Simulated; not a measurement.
Computed results, one entry a study.

**3-layer 1T-CaCl2 (AA) in a perpendicular field**

The cell holds 9 atoms: 6 Cl and 3 Ca. Cell: a = 4.074 Å, b = 4.074 Å, c = 32.343 Å, α = 90.0°, β = 90.0°, γ = 120.0°. Regions: layer 1: 1T-CaCl2, 3 atoms (2 Cl and 1 Ca); layer 2: 1T-CaCl2, 3 atoms (2 Cl and 1 Ca); layer 3: 1T-CaCl2, 3 atoms (2 Cl and 1 Ca). Vacuum lies along c.

```xyz
9
Lattice="4.0744 0.0000 0.0000 -2.0372 3.5285 0.0000 0.0000 0.0000 32.3427" Properties=species:S:1:pos:R:3
Cl    2.0372    1.1762    9.0000
Ca    0.0000    0.0000   10.4160
Cl    0.0000    2.3523   11.8237
Cl    2.0372    1.1762   14.7648
Ca    0.0000    0.0000   16.1713
Cl    0.0000    2.3523   17.5778
Cl    2.0372    1.1762   20.5189
Ca    0.0000    0.0000   21.9267
Cl    0.0000    2.3523   23.3427
```

| Property | Result |
| --- | --- |
| method | plane-wave DFT, PBE-D3(BJ), built-in PAW (and 1 further level or step) |
| program | unnamed code |
| settings of one run | cutoff 420 eV, 12×12×1 k-mesh, smearing width 0.02585 eV, 3 layers, stack 3-layer 1T-CaCl2 (AA), PAW set soft 2 |
| cost | 6 runs, 7.2 min in all on 4 threads of Arm Neoverse N1, shared host (the runs of this entry) |
| notes | The program’s warnings: xc potential rough in thin density. Semilocal functionals give gaps that are too small, and excitons are not included. |
| gap without field | 5.40 eV |
| ionisation energy, upper face | 7.95 eV |
| electron affinity, upper face | 2.55 eV |
| equivalent conductor thickness, atoms held | 10.7 Å |

The induced dipole equals that of a perfect conductor 10.66 Å thick, while the outer atoms lie 14.34 Å apart; an out-of-plane ε follows only once a thickness t is chosen, by 1 − 1/ε = 10.66 Å / t. The gap goes from 5.40 eV to 4.39 eV at 0.3 V/Å. In a field the lowest empty level of a wide-gap layer can be a state in the vacuum, whose place depends on the cell.

[Logs are printed without paths, hosts, clocks, repeated set-up lines and the standing remarks that a program may print on its own settings, such as how far it seeks lower states.]

[Hosts, paths, dates, database ids (printed as entryN), source tags and the programs' standing remarks are cut or masked in the printed files.]

[Maps of the electrostatic potential energy from the program leave out the sawtooth potential of an applied field or a dipole correction, so their vacuum need not be flat; planar profiles and work functions include it.]
